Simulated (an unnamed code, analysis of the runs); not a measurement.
# Scatterers in a Ir chain started as a strip of triangles, part 3 of 3

Aim: how strongly do single defects scatter electrons in this chain?

unnamed code; DFT PBE, plane waves, PAW; relaxation of a chain's period (the session's first sound run).

So far. Step 3 (The perfect wire): At the computed energy nearest the Fermi level there are 7 spin-up and 9 spin-down channels, and the thermal average gives 7.98 G₀. Step 4 (Relaxing the junction): The largest force component on a free atom ends at 0.028 eV/Å, under the limit of 0.03. B ends nearest to Ir at 2.02 Å, Ir at 2.04 Å, Ir at 2.18 Å and Ir at 2.20 Å. 2 atoms of the wire itself, hydrogen apart, moved by over 0.45 Å, up to 0.62 Å.

## Step 5: Transmission

This step: DFT PBE, plane waves, PAW; transmission of a junction in a chain (unnamed code).

The cell is now read as a scatterer between two semi-infinite leads, named by two sites one period apart. The scattering states in its self-consistent potential are matched to the leads' states at each energy. One point across is taken, as for a wire in vacuum.

File input.yaml:

```yaml
crystal:
  lattice:
    - [9.0, 0.0, 0.0]
    - [0.0, 7.5, 0.0]
    - [0.0, 0.0, 21.9395191068]
  atoms:
    - { symbol: Ir, position: [0.375548242, 0.5, -1.0e-10], spin: 0.5 }
    - { symbol: Ir, position: [0.624451758, 0.5, 0.0555555559], spin: 0.5 }
    - { symbol: Ir, position: [0.375548242, 0.5, 0.1111111109], spin: 0.5 }
    - { symbol: Ir, position: [0.624451758, 0.5, 0.1666666669], spin: 0.5 }
    - { symbol: Ir, position: [0.375548242, 0.5, 0.2222222219], spin: 0.5 }
    - { symbol: Ir, position: [0.624451758, 0.5, 0.2777777779], spin: 0.5 }
    - { symbol: Ir, position: [0.4151615374, 0.5, 0.3511041956], spin: 0.59 }
    - { symbol: Ir, position: [0.6734400237, 0.5, 0.3888531707], spin: 0.39 }
    - { symbol: B, position: [0.4688032891, 0.5, 0.4416286018] }
    - { symbol: Ir, position: [0.668852918, 0.5, 0.4990378985], spin: 0.43 }
    - { symbol: Ir, position: [0.4068295705, 0.5, 0.5301582281], spin: 0.59 }
    - { symbol: Ir, position: [0.6081299232, 0.5, 0.608545621], spin: 0.46 }
    - { symbol: Ir, position: [0.375548242, 0.5, 0.6666666669], spin: 0.5 }
    - { symbol: Ir, position: [0.624451758, 0.5, 0.7222222219], spin: 0.5 }
    - { symbol: Ir, position: [0.375548242, 0.5, 0.7777777779], spin: 0.5 }
    - { symbol: Ir, position: [0.624451758, 0.5, 0.8333333329], spin: 0.5 }
    - { symbol: Ir, position: [0.375548242, 0.5, 0.8888888889], spin: 0.5 }
    - { symbol: Ir, position: [0.624451758, 0.5, 0.9444444444], spin: 0.5 }
magnetization:
  spin_polarized: true
kpoints:
  mp_grid: { grid: [1, 1, 6] }
scf:
  occupations: { method: fermi_dirac, width: 0.05 }
hamiltonian:
  xc: pbe
output:
  transmission:
    e_range: [-2, 2]
    de: 0.035
    kmesh: [1, 1]
    reduced_basis: true
    leads: [[16, 0]]
  dos: { projected: true, e_range: [-4, 3] }
  write_potential: true
  write_density: true
  volumetric_format: npy
```

On the command line:

```console
$ dft run input.yaml --threads 4 --pin off --max-ram 8192MiB --backend cpu --events-out ev --progress --plain --runs-dir out
```

Numbers of over 12 decimals in the logs are rounded to 6 here.

Output:

```text
[...]
Crystal: 18 atoms, lattice volume = 1480.918 Å³
Basis set: ecut = 420 eV, 29011 PW (Γ)
Bands: 181, of which v1, the nominal top of the filled ones, is band 146 counted from 1 (145 counted from 0)
Symmetry: 2 space group operations
[...]
k-points: 4 of 6 (time reversal used)
[...]
Starting moments: Σ|m| = 8.46 μB on 17 of 18 sites
[...]
SCF iter   1: F=—  HF=-203002.922127 eV  |F-HF|=—  |Δ(HF+E_count)|=         —  Δρ=1.49e-2 (↑1.49e-2 ↓1.47e-2)  dr2=2.45e1  dr2_m=3.27e-1  M=8.775 μB ∫|m|=8.810 μB  β_m=0.30  ethr=3.10e-3  ⟨swp⟩=6.0  Hψ=5290  notcnv=0  defer=37
[...]
SCF iter  16: F=-203005.346682 eV  HF=-203005.346682 eV  |F-HF|=2.97e-8  |Δ(HF+E_count)|=   1.62e-8  Δρ=6.16e-7 (↑5.57e-7 ↓6.16e-7)  dr2=3.62e-8  dr2_m=2.35e-9  M=15.029 μB ∫|m|=15.231 μB  ethr=1.07e-11  ⟨swp⟩=13.8  Hψ=5652  notcnv=0
SCF 1 converged in 16 iterations: F = -203005.346682 eV  dr2 = 3.62e-8
[...]
transmission: 54 of 324 steps passed
transmission: 81 of 324 steps passed
[...]
transmission: 324 of 324 steps passed
WARN: The output density's exchange-correlation potential varies sharply where the density is thin. Do not read a vacuum level from v_tot or v_xc, or from such a field of the output density. On a cell that repeats whose density bears no net charge and no dipole along the vacuum's axis use v_es (v_loc + v_h of the components); under efield.dipole_correction with no amplitude use v_es + v_field, which holds any externa [...]
SCF converged after 16 iterations
Magnetization: 15.0289 μB (153.5144 up, 138.4856 down)
Absolute magnetization: 15.2307 μB (∫|ρ↑−ρ↓|, with the PAW one-centre terms)
[...]
Per-site moments (μB) at R_I (Å): [(0.595318, 1.005561), (0.637441, 1.005561), (0.725368, 1.005561), (0.662036, 1.005561), (0.846397, 1.005561), (0.558804, 1.005561), (0.597328, 0.843107), (0.394786, 0.897378), (-0.015019, 0.833579), (0.427211, 0.906377), (0.590368, 0.833579), (0.458649, 1.011057), (0.780251, 1.005561), (0.699063, 1.005561), (0.752548, 1.005561), (0.621348, 1.005561), (0.628943, 1.005561), (0.581183, 1.005561)]
Free energy (F): -203005.346682 eV
[...]
Internal energy: -203004.975289 eV  (E = F + TS)
E sigma→0 (E₀):  -203005.160986 eV
Entropy (-TS):   -0.371393 eV (-20.633 meV/atom)
Fermi energy:    -0.319544 eV
[...]
--- Band table (eV; the first three rows and the last of 8) ---
  k-point 0 ↑: bands = [... 142 lower, -0.7943, -0.7745, -0.7657, -0.7410, -0.6651, -0.5853, -0.5332, -0.4997, ... 31 higher]
  k-point 1 ↑: bands = [... 142 lower, -0.7932, -0.7667, -0.7496, -0.7485, -0.6658, -0.6621, -0.5807, -0.5578, ... 31 higher]
  k-point 2 ↑: bands = [... 142 lower, -0.7950, -0.7922, -0.7703, -0.7539, -0.7240, -0.6790, -0.5989, -0.5760, ... 31 higher]
  k-point 3 ↓: bands = [... 142 lower, -0.2248, -0.2079, -0.1475, -0.1233, -0.0820, 0.0223, 0.0440, 0.0791, ... 31 higher]
--- Transmission ---
  basis      : 595 plane waves across, 27 finite elements along
  points     : 1, standing for a mesh of 1 x 1
[...]
crystal 0  : Ir2, at the sites [16, 0], period 2.4377 Å, over 14.63 Å; its Hamiltonian steps by up to 56.2 meV: too much for a lead, lay more layers or, if its atoms are ordered, name the step of that order
[...]
filled         : 8.2 meV under the level at which it is neutral
    channels       : 7.000000e0 up, 8.000000e0 down
[...]
junction   : crystal 0 to crystal 0, -0.61 to 18.89 Å
    transmission   : 2.513204e0 up, 3.257118e0 down
    error estimate : 9.050258e-4 up, 1.963664e-3 down from the reduction of the transverse basis, at the most 6.952212e-3 at -0.810000 eV
    conductance    : 3.3902e14 S/m² at 300 K (3.3878e14 on every other energy)
    error estimate : 0.1 % from the energy spacing and 0.1 % from band edges of the leads and from resonances (wavevectors taken as independent; lower de), 0.0 % from the reduction of the transverse basis, 5.0 % from the steps of its leads' Hamiltonians or their offsets (lay more layers), 0.6 % from the distance to neutral
    resistance     : 1.8097e-3 Ω µm² beyond half of each lead's own
```

Run time: 1.9 min. Hardware: 4 threads of AMD EPYC 9R45, shared host; peak memory 5.7 GiB; 7 min of CPU time.

This step gave:

```yaml
energy_at_zero_smearing: -203005.1610 eV
total_moment: 15.03 μB
absolute_moment: 15.23 μB
transmission_at_the_energy_nearest_the_fermi_level_spin_up: 2.513
transmission_at_the_energy_nearest_the_fermi_level_spin_down: 3.257
channels_at_the_energy_nearest_the_fermi_level_spin_down: 8
step_of_the_lead_s_hamiltonian: 56.2 meV
conductance_of_the_junction: 2.953 G₀
```

Transmission against energy, zero at the Fermi level:

```tsv
energy (eV)	spin up	spin down
-2.00	2.42	1.70
-1.90	2.52	1.64
-1.79	2.59	1.50
-1.69	2.99	1.69
-1.58	3.26	2.13
-1.48	3.32	2.33
-1.37	3.39	2.49
-1.30	3.44	2.63
-1.23	3.56	2.79
-1.12	3.72	3.18
-1.02	3.82	3.29
-0.92	4.13	3.41
-0.88	4.27	3.47
-0.81	2.99	3.60
-0.70	3.16	3.89
-0.60	3.28	4.25
-0.49	3.59	4.56
-0.46	3.76	4.56
-0.39	2.75	4.13
-0.28	2.93	4.29
-0.18	2.74	3.42
-0.07	2.59	3.07
-0.01	2.51	3.26
0.07	2.45	3.86
0.17	2.30	2.97
0.28	2.39	3.25
0.38	1.51	3.34
0.48	2.56	2.80
0.59	2.62	2.79
0.69	2.66	2.65
0.73	2.67	2.54
0.80	2.61	2.62
0.91	2.50	2.46
1.01	2.37	2.60
1.11	2.20	2.63
1.22	1.95	2.59
1.36	1.90	2.52
1.47	1.83	2.41
1.57	1.76	2.14
1.68	1.69	2.03
1.78	1.57	2.08
1.89	1.44	2.10
1.99	1.50	2.06
```

Table of open channels of the lead by energy, zero at the Fermi level:

```tsv
energy (eV)	spin up	spin down
-2.00	5	4
-1.90	5	5
-1.79	5	5
-1.69	7	5
-1.58	7	5
-1.48	7	5
-1.37	7	5
-1.23	8	5
-1.12	8	7
-1.02	8	7
-0.92	7	7
-0.81	6	7
-0.70	8	8
-0.60	8	8
-0.49	9	8
-0.39	7	7
-0.28	7	9
-0.18	7	8
-0.07	7	8
-0.01	7	8
0.07	7	9
0.17	7	7
0.28	5	7
0.38	3	7
0.48	5	7
0.59	5	7
0.69	5	7
0.80	4	5
0.91	4	5
1.01	4	5
1.11	4	5
1.22	3	4
1.36	3	4
1.47	3	4
1.57	3	4
1.68	3	3
1.78	3	3
1.89	2	3
1.99	2	3
```

Projected DOS an atom over height of the atomic layer and energy from the Fermi level.  broadened by a Gaussian of 0.15 eV, since few k-points sample the long cell.

Values in states/eV, 12 rows by 16 columns, each cell a mean:
```
0.60 0.57 0.60 0.60 0.51 0.58 0.39 0.64 0.46 0.61 0.58 0.57 0.57 0.57 0.66 0.58
1.00 1.06 1.05 1.04 0.91 0.93 0.47 0.97 0.83 1.06 1.04 1.07 1.03 1.05 1.06 1.08
1.97 2.07 2.06 1.95 1.74 1.66 0.65 1.55 1.80 1.78 2.11 2.09 2.03 1.98 1.91 1.97
2.47 2.46 2.56 2.68 2.90 2.52 0.82 1.86 3.05 2.59 2.66 2.48 2.47 2.50 2.55 2.52
2.97 2.81 2.91 3.01 3.00 2.95 0.94 2.48 3.34 2.82 3.09 2.86 2.90 2.89 2.91 2.83
2.26 2.28 2.39 2.15 1.89 2.07 0.68 1.88 2.01 1.76 2.38 2.32 2.27 2.33 2.31 2.40
1.67 1.58 1.55 1.60 1.34 1.57 0.52 1.54 1.31 1.50 1.60 1.50 1.62 1.66 1.64 1.60
1.11 1.06 1.13 1.27 1.36 1.48 0.49 1.42 1.38 1.47 1.19 1.14 1.10 1.14 1.10 1.12
0.97 0.98 1.29 1.55 1.57 1.28 0.49 1.08 1.30 1.50 1.23 1.12 0.94 0.99 0.99 1.06
1.26 1.30 1.48 1.57 1.46 1.21 0.70 1.03 1.25 1.56 1.51 1.36 1.24 1.18 1.21 1.22
1.56 1.65 1.41 1.31 1.17 1.21 0.93 1.28 1.25 1.30 1.45 1.55 1.63 1.53 1.52 1.47
1.24 1.30 1.03 0.84 0.77 1.07 0.58 1.32 0.74 1.01 0.94 1.23 1.30 1.42 1.42 1.47
```
Columns: height of the atomic layer (Å) from 1.22 to 21.9 (not evenly spaced); rows upwards: energy from the Fermi level (eV) from -3.98 to 1.47.

By hand: the program gives 3.3902 × 10^14 S/m² over the cell's cross-section of 67.50 Å² = 6.750 × 10^-19 m², so one cell conducts 2.288 × 10^-4 S. Divided by G0 = 2e²/h = 7.748 × 10^-5 S this is 2.95 G0, a resistance of 4.37 kΩ.

The conductance is 2.95 G₀, with 7 spin-up and 8 spin-down channels open in the lead. The lead's Hamiltonian steps by 56.2 meV, which the program calls too much for a lead.

## Step 6: Landauer integrals

This step: Landauer integrals over the computed T(E), interpolated linearly between its energies (analysis of the runs above).

Conductance and thermopower are moments of T(E) over the thermal window; sliding the window along E stands for a gate that leaves T(E) rigid.

This step gave:

| Property | Result |
| --- | --- |
| conductance at 300 K, interpolated from T(E) | 2.932 G₀ |
| thermopower at 300 K | -4.091 μV/K |
| Lorenz number over L0 | 1.010 |
| spin polarisation of the transmission | -13.50 % |

T(E) held rigid; rough near sharp steps of T(E). Table of conductance at 300 K by shift of the leads' level:

```tsv
shift of the leads' level (eV)	conductance at 300 K (G₀)
-1.6	2.63
-1.4	2.91
-1.2	3.23
-1.0	3.58
-0.8	3.48
-0.6	3.82
-0.4	3.56
-0.2	3.18
0.0	2.93
0.2	2.76
0.4	2.65
0.6	2.68
0.8	2.55
1.0	2.48
1.2	2.31
1.4	2.17
1.6	1.91
```

T(E) held rigid; rough near sharp steps of T(E). Table of thermopower at 300 K by shift of the leads' level:

```tsv
shift of the leads' level (eV)	thermopower at 300 K (μV/K)
-1.65	-10.5
-1.55	-4.35
-1.45	-2.87
-1.40	-2.74
-1.30	-2.17
-1.20	-6.83
-1.10	-3.39
-1.05	-2.31
-0.95	-2.88
-0.85	5.40
-0.75	-1.87
-0.65	-5.03
-0.60	-5.38
-0.50	2.36
-0.40	4.77
-0.30	2.99
-0.20	9.85
-0.15	7.08
-0.05	-0.983
0.05	-2.89
0.15	7.88
0.20	2.63
0.30	0.442
0.40	1.91
0.50	-0.534
0.60	1.05
0.65	1.96
0.75	1.81
0.85	6.99
0.95	-2.82
1.05	1.70
1.10	2.77
1.20	3.12
1.30	1.83
1.40	2.83
1.45	3.73
1.55	5.82
1.65	2.06
```

The two levels move by half the bias each and T(E) is held rigid. Table of current from the zero-bias T(E) by bias:

```tsv
bias (V)	current from the zero-bias T(E) (μA)
0.000	0
0.100	22.8
0.200	45.7
0.300	68.6
0.400	91.4
0.500	115
0.600	139
0.700	164
0.800	188
0.900	212
1.000	238
1.100	264
1.200	289
1.300	314
1.400	338
1.500	362
1.600	385
1.700	409
1.800	432
1.900	456
2.000	479
```

By hand, Mott's formula: S = −(π²k²T/3e) d ln T/dE, and π²k²T/3e = 7.33 μV/K × eV at 300 K. The computed T is 5.66 at -0.075 eV and 6.31 at +0.065 eV (both spins added), so d ln T/dE ≈ 0.779 per eV and S ≈ -5.71 μV/K, against -4.09 from the integrals. The two differ since ln T is not straight over the thermal window.

The thermopower is -4.09 μV/K. The Lorenz ratio is 1.01, where the Wiedemann-Franz law gives 1. Moving the level by up to 0.1 eV either way gives -4.1 to 3.4 μV/K.

## Step 7: Outcome

```yaml
conductance_of_the_perfect_wire: 7.98 G₀
conductance_one_ir_replaced_by_b: 2.95 G₀
thermopower_one_ir_replaced_by_b: -4.09 μV/K
```

**Reading.** Summed over the computed window, 48 % of the lead's open channels pass the defect; the conductance at 300 K is 2.95 G₀. With one Ir replaced by B, 38 % of the conductance of that run's own lead (7.68 G₀) is left. Transport is coherent and elastic here: the atoms are frozen, so scattering by vibrations plays no part. With one Ir replaced by B several atoms of the wire itself moved far in the relaxation, so the changed stretch between the held leads may scatter as well as the defect. The free region is short: held atoms still bear up to 0.9 eV/Å after a relaxation, and in that cell it isn't centred on the defect. Spin-orbit coupling is left out, which matters for the bands of heavy atoms. No search over magnetic orders was made; another may lie lower. In 1 run the program finds the step of the lead's Hamiltonian too large, so longer leads may change the transmission.

[Logs are printed without paths, hosts, clocks, repeated set-up lines and the standing remarks that a program may print on its own settings, such as how far it seeks lower states.]

[Hosts, paths, dates, database ids (printed as entryN), source tags and the programs' standing remarks are cut or masked in the printed files.]
